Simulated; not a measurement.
**Band gap of Ge4H (hydrogen-terminated (111) film, 8 layers) from density functionals to GW**

Aim: the gap of Ge4H (hydrogen-terminated (111) film, 8 layers) at several levels of theory on one structure, with the time that each takes.

Program: an electronic-structure code. Level of theory: density functionals, hybrids and G0W0, plane waves, PAW. Results are calculated unless marked as measured.

This is a report of a sequence of runs, with most program output left out.

In doubt: masses and optical values from hybrid runs of this build are listed as unsure, which bears on the screening that GW takes from such a start.

## 1. Set-up

The cell holds 10 atoms: 8 Ge and 2 H. Its edges and angles: a = 4.041 Å, b = 4.041 Å, c = 50.400 Å, α = 90.0°, β = 90.0°, γ = 120.0°. It derives from Ge. Vacuum lies along c.

The structure was relaxed with PBEsol (ions only). The runs that relaxed it are not among those shown. The Coulomb interaction is cut off across the vacuum.

The logs state that the PAW files were generated under PBE.

## 2. PBEsol on the 6×6×1 mesh

Levels along a band path and on the mesh show where this functional puts the band edges.

This step: DFT, PBEsol, plane waves, PAW; PAW set soft_1.

Contents of input.yaml:

```yaml
crystal:
  lattice:
    - [4.0408182696, 0.0, 0.0]
    - [-2.0204091348, 3.4994512736, 0.0]
    - [0.0, 0.0, 50.4]
  atoms:
    - { symbol: Ge, position: [0.3333333333, 0.6666666667, 0.3959602925] }
    - { symbol: Ge, position: [0.0, 0.0, 0.4111748767] }
    - { symbol: Ge, position: [0.0, 0.0, 0.4597187344] }
    - { symbol: Ge, position: [0.6666666667, 0.3333333333, 0.4756680567] }
    - { symbol: Ge, position: [0.6666666667, 0.3333333333, 0.5243319433] }
    - { symbol: Ge, position: [0.3333333333, 0.6666666667, 0.5402812656] }
    - { symbol: Ge, position: [0.3333333333, 0.6666666667, 0.5888251233] }
    - { symbol: Ge, position: [0.0, 0.0, 0.6040397075] }
    - { symbol: H, position: [0.3333333333, 0.6666666667, 0.3651328831] }
    - { symbol: H, position: [0.0, 0.0, 0.6348671169] }
  periodic: [true, true, false]
kpoints:
  mp_grid: { grid: [6, 6, 1] }
  band_path:
    path:
      - [0, 0, 0]
      - [0.5, 0, 0]
      - [0.3333333333333, 0.3333333333333, 0]
      - [0, 0, 0]
    npoints: 10
hamiltonian:
  xc: pbesol
  pseudopotentials: { kind: paw, paw: { folder: soft_1 }, xc_functional: pbe }
scf:
  occupations: { method: fermi_dirac, width: 0.02 }
  n_extra_bands: 7
output:
  eigenvalues: true
  forces: true
  stress: true
  write_density: true
  write_potential: true
  elf: true
  volumetric_format: npy
```

The run is started by

```bash
$ dft run input.yaml --threads 3 --pin off --max-ram 92160MiB --backend cuda --events-out ev --progress --plain --runs-dir out --devices 1 --max-vram 13GiB
```

It took 8.4 s on 1 × NVIDIA H100 80GB HBM3 (shared by 6 runs) with 3 threads of AMD EPYC 7R13 (Zen 3), shared host; peak memory 1.3 GiB.

Numbers from this step:

```yaml
filled_bands: 57
gap: 0.2235 eV
valence_top_at: Γ
conduction_bottom_at: Γ
least_direct_gap: 0.2235 eV
cell_height: 50.40 Å
thickness_between_outer_atoms: 13.59 Å
ionisation_potential_top_face: 4.411 eV
electron_affinity_top_face: 4.187 eV
```

Over mesh and path the gap is 0.223 eV, direct, at k = Γ. The program's warnings for this run: xc potential rough in thin density.

## 3. PBEsol+SOC on the 6×6×1 mesh

This run has two-component orbitals with spin-orbit coupling.

This step: DFT, PBEsol with spin-orbit coupling, plane waves, PAW; PAW set soft_1.

Changes to input.yaml since step 2:

```diff
@@ -20,14 +20,13 @@
   band_path:
-    path:
-      - [0, 0, 0]
-      - [0.5, 0, 0]
-      - [0.3333333333333, 0.3333333333333, 0]
-      - [0, 0, 0]
-    npoints: 10
+    path: [[0.0, 0.0, 0.0], [0.5, 0.0, 0.0], [0.3333333333, 0.3333333333, 0.0]]
+    npoints: 1
 hamiltonian:
   xc: pbesol
-  pseudopotentials: { kind: paw, paw: { folder: soft_1 }, xc_functional: pbe }
+  pseudopotentials: { kind: paw_fr, paw: { folder: soft_1 }, xc_functional: pbe }
 scf:
   occupations: { method: fermi_dirac, width: 0.02 }
-  n_extra_bands: 7
+  n_extra_bands: 14
+magnetization:
+  noncollinear: true
+  spin_orbit: true
 output:
@@ -36,5 +35 @@
   stress: true
-  write_density: true
-  write_potential: true
-  elf: true
-  volumetric_format: npy
```

Run time: 12 s. Hardware: 1 × NVIDIA H100 80GB HBM3 (shared by 6 runs) with 3 threads; peak memory 1.3 GiB.

This step gave:

```yaml
gap: 0.1289 eV
valence_top_at: Γ
conduction_bottom_at: Γ
least_direct_gap: 0.1289 eV
cell_height: 50.40 Å
thickness_between_outer_atoms: 13.59 Å
ionisation_potential_top_face: 4.314 eV
electron_affinity_top_face: 4.185 eV
```

Over mesh and listed points the gap is 0.129 eV, direct, at k = Γ. PBEsol+SOC against PBEsol: 0.129 − 0.223 = −0.094 eV, with the same mesh, set of files (read in its fully relativistic form for the spin-orbit run) and cutoff, and both edges at the same k points. The spin-orbit run sees mesh and listed points alone, so its gap is an upper bound: the coupling can move an edge off these points, and the change over the zone, its sign included where it is small, is not known.

## 4. HSE06 on the 6×6×1 mesh

HSE06 mixes in a quarter of exact exchange at short range.

This step: DFT, HSE06, plane waves, PAW; PAW set soft_1.

Changes to input.yaml since step 3:

```diff
@@ -23,13 +23,12 @@
 hamiltonian:
-  xc: pbesol
-  pseudopotentials: { kind: paw_fr, paw: { folder: soft_1 }, xc_functional: pbe }
+  xc: hse06
+  pseudopotentials: { kind: paw, paw: { folder: soft_1 } }
 scf:
-  occupations: { method: fermi_dirac, width: 0.02 }
-  n_extra_bands: 14
-magnetization:
-  noncollinear: true
-  spin_orbit: true
+  occupations: { method: fixed }
+  n_extra_bands: 7
 output:
   eigenvalues: true
-  forces: true
-  stress: true
+  write_density: true
+  write_potential: true
+  elf: true
+  volumetric_format: npy
```

The job ended after 70 s (1 × NVIDIA H100 80GB HBM3 (shared by 6 runs) with 3 threads; peak memory 2.2 GiB).

Numbers from this step:

```yaml
gap: 0.9038 eV
valence_top_at: Γ
conduction_bottom_at: Γ
least_direct_gap: 0.9038 eV
ionisation_potential_top_face: 4.761 eV
electron_affinity_top_face: 3.857 eV
exact_exchange_fraction: 0.25
```

Over mesh and listed points the gap is 0.904 eV, direct, at k = Γ. HSE06 against PBEsol: 0.904 − 0.223 = +0.681 eV. The runs also differ in occupations, so how much of this comes from the functional alone is not known. The program's warnings for this run: xc potential rough in thin density.

## 5. G0W0@PBEsol, 6×6×1 mesh, 1051 empty bands, screening to 75 eV, PAW set soft_1 files

G0W0 replaces the xc potential by a self-energy built once from the orbitals of the start. Levels are corrected in the window of bands that the input names, at points of the mesh.

This step: G0W0 on PBEsol, plane waves, PAW; PAW set soft_1.

Changes to input.yaml since step 4:

```diff
@@ -19,16 +19,13 @@
   mp_grid: { grid: [6, 6, 1] }
-  band_path:
-    path: [[0.0, 0.0, 0.0], [0.5, 0.0, 0.0], [0.3333333333, 0.3333333333, 0.0]]
-    npoints: 1
 hamiltonian:
-  xc: hse06
-  pseudopotentials: { kind: paw, paw: { folder: soft_1 } }
+  xc: pbesol
+  pseudopotentials: { kind: paw, paw: { folder: soft_1 }, xc_functional: pbe }
 scf:
   occupations: { method: fixed }
-  n_extra_bands: 7
-output:
-  eigenvalues: true
-  write_density: true
-  write_potential: true
-  elf: true
-  volumetric_format: npy
+  convergence: { dr2_threshold: 1.0e-10 }
+gw:
+  n_empty_bands: 1051
+  ecut_chi: 75.0
+  qp_bands: [v3, c3]
+  qp_kpoints: band_edges
+  screening: { model: contour_deformation }
```

Run time: 88 s. Hardware: 1 × NVIDIA H100 80GB HBM3 (shared by 6 runs) with 3 threads; peak memory 4.7 GiB; 2.4 min of CPU time.

This step gave:

| Item | Value |
| --- | --- |
| bands summed | 1108 |
| plane waves in the screening matrix | 1013 |
| G0W0 gap over the corrected points | 0.7464 eV |
| k of the valence top | 0, 0, 0 |
| k of the conduction bottom | 0, 0, 0 |
| starting gap on the mesh | 0.2234 eV |
| Z at the valence top | 0.6997 |
| Z at the conduction bottom | 0.7038 |
| least direct G0W0 gap over the corrected points | 0.7464 eV |

Over 5 of 7 irreducible mesh points the G0W0 gap is 0.746 eV, direct, at k = Γ. The PBEsol gap of this run on the mesh is 0.223 eV. The two states that bound the G0W0 gap lie that far apart at the start, so the correction of the gap is 0.746 − 0.223 = +0.523 eV.

## 6. G0W0@HSE06, 6×6×1 mesh, 488 empty bands, screening to 45 eV, PAW set soft_1 files

This step: G0W0 on HSE06, plane waves, PAW; PAW set soft_1.

Changes to input.yaml since step 5:

```diff
@@ -20,10 +20,9 @@
 hamiltonian:
-  xc: pbesol
-  pseudopotentials: { kind: paw, paw: { folder: soft_1 }, xc_functional: pbe }
+  xc: hse06
+  pseudopotentials: { kind: paw, paw: { folder: soft_1 } }
 scf:
   occupations: { method: fixed }
-  convergence: { dr2_threshold: 1.0e-10 }
 gw:
-  n_empty_bands: 1051
-  ecut_chi: 75.0
+  n_empty_bands: 488
+  ecut_chi: 45
   qp_bands: [v3, c3]
```

Run time: 4.3 min. Hardware: 1 × NVIDIA H100 80GB HBM3 (shared by 6 runs) with 3 threads; peak memory 3.8 GiB.

This step gave:

```
bands summed                                    : 545
plane waves in the screening matrix             : 475
G0W0 gap over the corrected points              : 1.210 eV
k of the valence top                            : 0, 0, 0
k of the conduction bottom                      : 0, 0, 0
starting gap on the mesh                        : 0.9038 eV
Z at the valence top                            : 0.7711
Z at the conduction bottom                      : 0.7744
least direct G0W0 gap over the corrected points : 1.210 eV
```

Over 5 of 7 irreducible mesh points the G0W0 gap is 1.210 eV, direct, at k = Γ. The HSE06 gap of this run on the mesh is 0.904 eV. The two states that bound the G0W0 gap lie that far apart at the start, so the correction of the gap is 1.210 − 0.904 = +0.306 eV. G0W0@HSE06 against G0W0@PBEsol with 1108 bands: 1.210 − 0.746 = +0.464 eV. The runs also differ in empty bands (1051 and 488) and screening cutoff (eV) (75.0 and 45), so how much of this comes from the start alone is not known.

## 7. All levels together

Each gap is the least one over the points named; times are wall times on shared hosts, not benchmarks. A G0W0 time includes the run's own self-consistent start. Runs with listed points see these and the mesh alone, so an edge that moves elsewhere is missed. Rows marked * are further runs, not shown as steps, whose inputs differ from the G0W0 step on the same start in the columns given; solver thresholds can differ too. Rows marked ? have an edge level that the program doubts.

```tsv
level	mesh	files, cutoff	bands summed, screening	points	gap (eV)	valence top	conduction bottom	least direct gap (eV)	time
PBEsol	6×6×1	soft_1 PAW, 420 eV	-	mesh and path	0.223	Γ	Γ	0.223	8.4 s
PBEsol+SOC	6×6×1	soft_1 PAW, 420 eV	-	mesh and listed points	0.129	Γ	Γ	0.129	12 s
HSE06	6×6×1	soft_1 PAW, 420 eV	-	mesh and listed points	0.904	Γ	Γ	0.904	70 s
G0W0@PBEsol*?	6×6×1	soft_1 PAW, 420 eV	481, 41 eV	5 of 7 irreducible mesh points	0.625	Γ	Γ	0.625	64 s
G0W0@PBEsol	6×6×1	soft_1 PAW, 420 eV	1108, 75 eV	5 of 7 irreducible mesh points	0.746	Γ	Γ	0.746	88 s
G0W0@HSE06	6×6×1	soft_1 PAW, 420 eV	545, 45 eV	5 of 7 irreducible mesh points	1.210	Γ	Γ	1.210	4.3 min
```

## 8. What came out

```json
{"PBEsol, over mesh and path": "0.223 eV", "PBEsol+SOC, over mesh and listed points": "0.129 eV", "HSE06, over mesh and listed points": "0.904 eV", "G0W0@PBEsol (1108 bands, 6×6×1), over 5 of 7 irreducible mesh points": "0.746 eV", "G0W0@HSE06, over 5 of 7 irreducible mesh points": "1.210 eV", "known limits": "finite bands, screening cutoff and k mesh; no spin-orbit coupling in G0W0"}
```

**Reading.** The rows run from 0.129 eV (PBEsol+SOC) to 1.210 eV (G0W0@HSE06). They differ in bands and screening cutoff of G0W0 and the points over which the gap was sought as well as in level, so only pairs that share these are like for like. PBEsol+SOC against PBEsol: 0.129 − 0.223 = −0.094 eV, with the same mesh, set of files (read in its fully relativistic form for the spin-orbit run) and cutoff, and both edges at the same k points. The spin-orbit run sees mesh and listed points alone, so its gap is an upper bound: the coupling can move an edge off these points, and the change over the zone, its sign included where it is small, is not known. G0W0@PBEsol (1108 bands, 6×6×1) moves the gap of its own start on the mesh by 0.746 − 0.223 = +0.523 eV, between the same two levels. Both edges that PBEsol shows over mesh and path lie at k points where levels were corrected. Levels at other points were not corrected, so a lower G0W0 gap elsewhere in the zone is not ruled out. G0W0@HSE06 moves the gap of its own start on the mesh by 1.210 − 0.904 = +0.306 eV, between the same two levels. Both edges that HSE06 shows over mesh and listed points lie at k points where levels were corrected. Levels at other points were not corrected, so a lower G0W0 gap elsewhere in the zone is not ruled out. What spin-orbit coupling does to the G0W0 levels was not computed, so no sum with the G0W0 gap is formed. For G0W0@PBEsol: from 481 bands and 41 eV to 1108 bands and 75 eV the gap moves by 0.746 − 0.625 = +0.121 eV; bands and screening cutoff rise together, so their parts are not told apart. Two runs can't test a law of convergence, so the limit is not known. The other G0W0 rows are shown at one basis each (545 bands), so their distance from the limit is not known here. The G0W0 runs are scalar-relativistic. No pair of G0W0 runs that differ in the mesh alone is shown (6×6×1 is a supercell whose nearest images lie 24 Å apart), so the error from the mesh is not known here. G0W0 is shown with one set of atomic data (soft_1 PAW), so the error from the files is not known here.

[Paths, hosts, dates, memory and timing lines, banners, echoed tables and standing remarks are left out of the program output.]

[Logs are printed without paths, hosts, clocks, repeated set-up lines and the standing remarks that a program may print on its own settings, such as how far it seeks lower states.]

[Runs of the session that timed out or met a known fault of the program may be left out.]

[Cells called generated may have been cut or substituted from an entry of the Crystallography Open Database or the Materials Project.]

[Hosts, paths, dates, database ids (printed as entryN), source tags and the programs' standing remarks are cut or masked in the printed files.]
